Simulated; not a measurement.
# Liquid aqueous FeCl2 at 298 K (168 atoms): cost and accuracy of settings, part 3 of 3

Aim: see how far forces, energy, pressure and gap of liquid aqueous FeCl2 at 298 K (168 atoms) move when the settings change, and what each change costs. A setting counts as converged where the r.m.s. difference of forces stays under 1 % of the r.m.s. force.

Kohn-Sham DFT, PBE, PAW (set soft_2), plane waves.

The cell: 55 O, 110 H, 1 Fe and 2 Cl. The network of contacts between molecules at the start is that of the classical potential that made the cell. The functional has no dispersion term. The density was typed from a rule of thumb and may lie off the real one at this temperature. Without a Hubbard term or exact exchange, open shells on Fe are likely too delocalised.

So far, spacing of highest filled and lowest empty level: step 8 (what the reference run shows) 0.365. Also density (g/cm³): step 8 1.10.

### Step 9. Structure statistics

Bonds and neighbours are counted at the geometry of the runs.

Density 1.10 g/cm³, 9.997 Å³ an atom.

g(r), total and by pair (bins of 0.2 Å):

```
r (Å)  total   H-H   H-O  H-Cl  H-Fe   O-O  O-Cl
 0.90   2.64  0.00  6.15  0.00  0.00  0.00  0.00
 1.10   2.57  0.00  6.00  0.00  0.00  0.00  0.00
 1.30   0.00  0.00  0.00  0.00  0.00  0.00  0.00
 1.50   0.06  0.00  0.14  0.00  0.00  0.00  0.00
 1.70   1.62  2.37  1.42  0.00  0.00  0.00  0.00
 1.90   0.48  0.42  0.68  0.00  0.00  0.00  0.00
 2.10   0.69  0.80  0.53  4.04  0.00  0.00  0.00
 2.30   0.62  1.21  0.15  2.42  0.00  0.00  0.00
 2.50   0.73  1.37  0.19  0.92  1.87  0.27  0.00
 2.70   0.91  0.80  0.53  0.00  5.71  2.71  0.00
 2.90   0.83  0.62  0.81  0.37  2.25  1.80  0.00
 3.10   1.08  0.74  1.31  0.64  0.00  1.50  4.36
 3.30   1.11  0.76  1.60  0.56  0.00  0.72  1.74
 3.50   1.17  1.09  1.40  1.22  0.00  0.68  1.46
 3.70   1.08  1.12  1.05  1.32  0.00  1.12  0.43
 3.90   1.13  1.37  0.97  1.39  0.00  0.87  0.39
 4.10   0.98  1.06  0.90  0.72  0.00  1.03  0.36
 4.30   1.01  1.02  1.08  0.48  1.97  0.81  0.00
 4.50   0.99  0.97  0.91  0.75  1.50  1.32  0.92
 4.70   1.00  0.96  1.00  1.37  1.93  1.02  2.17
 4.90   0.98  0.93  1.00  1.27  1.52  1.02  1.50
 5.10   1.00  1.06  0.96  1.06  0.94  0.97  1.17
 5.30   0.98  1.04  0.95  0.66  1.09  0.90  1.09
 5.50   1.03  1.02  0.98  2.09  1.01  1.02  1.81
 5.70   0.98  0.93  1.08  0.74  0.57  0.84  1.14
```

Bonds by pair of elements; cutoffs follow the first minimum of g(r), held within bounds set by covalent radii, and pairs that aren't listed don't count as bonded:

```
pair A-B  cutoff (Å)  bonds  mean length (Å)  spread (Å)  shortest (Å)  B about A  A about B
     H-O        1.21    110                1           0             1          1          2
    O-Fe        2.52      6             2.04       0.045          1.99      0.109          6
```

How many atoms have how many bonded neighbours:

```
element  mean  0    1   2  3  6
     Cl     0  2    0   0  0  0
     Fe     6  0    0   0  0  1
      H     1  0  110   0  0  0
      O  2.11  0    0  49  6  0
```

Hydrogen bonds between water molecules (O–O under 3.5 Å, H–O···O angle under 30°):

```
hydrogen bonds to other water  molecules
                            0          0
                            1          3
                            2          7
                            3         24
                            4         16
                            5          5
```

First shells of the ions:

```
ion  count           shell  mean number
 Cl      2  H within 2.9 A          6.5
```

Counting bonds as in the table, all Fe atoms have 6, all H atoms have 1 and 89 % of O atoms have 2 bonded neighbours. The 55 water molecules hold 3.24 hydrogen bonds each to other water on average, with a mean O–O distance of 2.83 Å. Ion shells in this frame: Cl 6.5 (H within 2.9 Å).

A closer look about O127, which bears the longest force: 10 atoms, nearest first, numbered in the order of the input, with positions taken from that point.

```
 atom      x      y      z  distance (Å)  bonds  Löwdin charge (e)  moment (μB)     Fx     Fy  Fz (eV/Å)
 O127   0.00   0.00   0.00          0.00      3              -0.66         0.02   0.64  -1.92       0.78
 H129  -0.28  -0.89  -0.37          1.00      1               0.40         0.00   0.31   0.65       0.81
 H128   0.44  -0.13   0.89          1.00      1               0.41         0.00  -0.49   0.16      -1.08
Fe166  -0.53   1.55  -1.12          1.99      6               1.28         3.34  -0.91   0.30       0.97
  O19  -2.51   0.88  -0.82          2.78      3              -0.71         0.02  -0.61  -0.68       0.18
 O142  -0.79   2.63   0.64          2.82      3              -0.73         0.02  -0.23   0.05       0.65
 H143  -1.17   2.17   1.44          2.85      1               0.38         0.00   0.38   0.03      -0.46
  O97   1.35   2.26  -1.24          2.91      3              -0.69         0.02   1.47   0.42      -0.33
 H156   2.07  -2.13   0.04          2.97      1               0.38         0.00   0.50  -0.04       0.48
 O130  -1.91  -2.29  -0.26          2.99      2              -0.67         0.00  -0.56  -0.11       0.37
```

The column of bonds counts only the pairs H-O within 1.21 Å, O-Fe within 2.52 Å; other neighbours, such as metal atoms beside each other in a compound, aren't counted, and periodic images can show an atom twice.

### Step 10. Results

| Quantity | Value |
| --- | --- |
| free energy per atom | -235.8199 eV/atom |
| pressure | -1.35 GPa |
| r.m.s. force component | 0.5331 eV/Å |
| gap (highest filled to lowest empty level) | 0.3647 eV |
| wall time of the 5 DFT runs | 2.7 min |

What this shows: Tightening the reference moves its forces by 1.1 % with a cutoff of 500 eV, so it isn't converged in the basis. No finished run tests a denser k-mesh on its own, so convergence there is open, and in a cell without a clear gap sampling can be the largest error. Of the other numerical variants, cutoff 250 eV (25 %) lies over 1 %. Among the changes of functional, dispersion, potentials or spin set against this reference, functional revPBE moves the forces most, by 62 meV/Å r.m.s. (12 %).

The highest filled and lowest empty levels lie 0.365 eV apart (at Γ alone), but 1 level is partly filled, by over 2 %, under the smearing. The cell holds a total moment of 4.04 μB. Counting bonds as in the table, all Fe atoms have 6, all H atoms have 1 and 89 % of O atoms have 2 bonded neighbours. The 55 water molecules hold 3.24 hydrogen bonds each to other water on average, with a mean O–O distance of 2.83 Å.

**Limits.** In the spin-polarised runs the search for a state of lower energy was switched off. The force components of 0.53 eV/Å r.m.s. hold both thermal displacement and the mismatch between the potential that made the cell and DFT, above all in bond lengths inside molecules. The run was spin polarised, started with a moment on one atom, ending at 4.0 μB in the cell; that starting order needn't be the real material's, and it bears on forces, charges and levels. With open d shells in the cell, the gap can be one between d levels of these ions, not the gap of the host. The pressure of a single frame lacks the kinetic term.

Against the measurements quoted at the start:

```
             quantity  measured  this cell  difference  method of the measurement
nearest Fe–O distance   2.095 Å     2.04 Å      -2.4 %                      EXAFS
 number of O about Fe         5          6     +20.0 %                      EXAFS
```

The cell differs from the measured distances by up to 2.4 % and neighbour counts by up to 20.0 %. Distances of this cell are positions of the first main peak of g(r), or bond means where the peak is narrow; means over all bonds within a cutoff lie farther out for broad shells. The network comes from the model that made the cell; DFT did not move the atoms, so distances and counts test that model. Our coordination numbers hang on a cutoff, and experiments count neighbours in their own ways.

Measured cost of this study's runs, whether or not they are used above (FeH110Cl2O55, 168 atoms, k-mesh 1×1×1), all on 4 threads of AMD EPYC 9R45 (Zen 5), shared host:

| run | level | cutoff | wall time |
| --- | --- | --- | --- |
| SCF and DOS | PBE, spin-polarised | 420 eV | 35 s |
| SCF and DOS | revPBE, spin-polarised | 420 eV | 33 s |
| SCF and DOS | PBE+D4, spin-polarised | 420 eV | 37 s |
| SCF and DOS (altered settings) | PBE, spin-polarised | 250 eV | 17 s |
| SCF and DOS | PBE, spin-polarised | 500 eV | 43 s |

[Logs are printed without paths, hosts, clocks, repeated set-up lines and the standing remarks that a program may print on its own settings, such as how far it seeks lower states.]

[Hosts, paths, dates, database ids (printed as entryN), source tags and the programs' standing remarks are cut or masked in the printed files.]
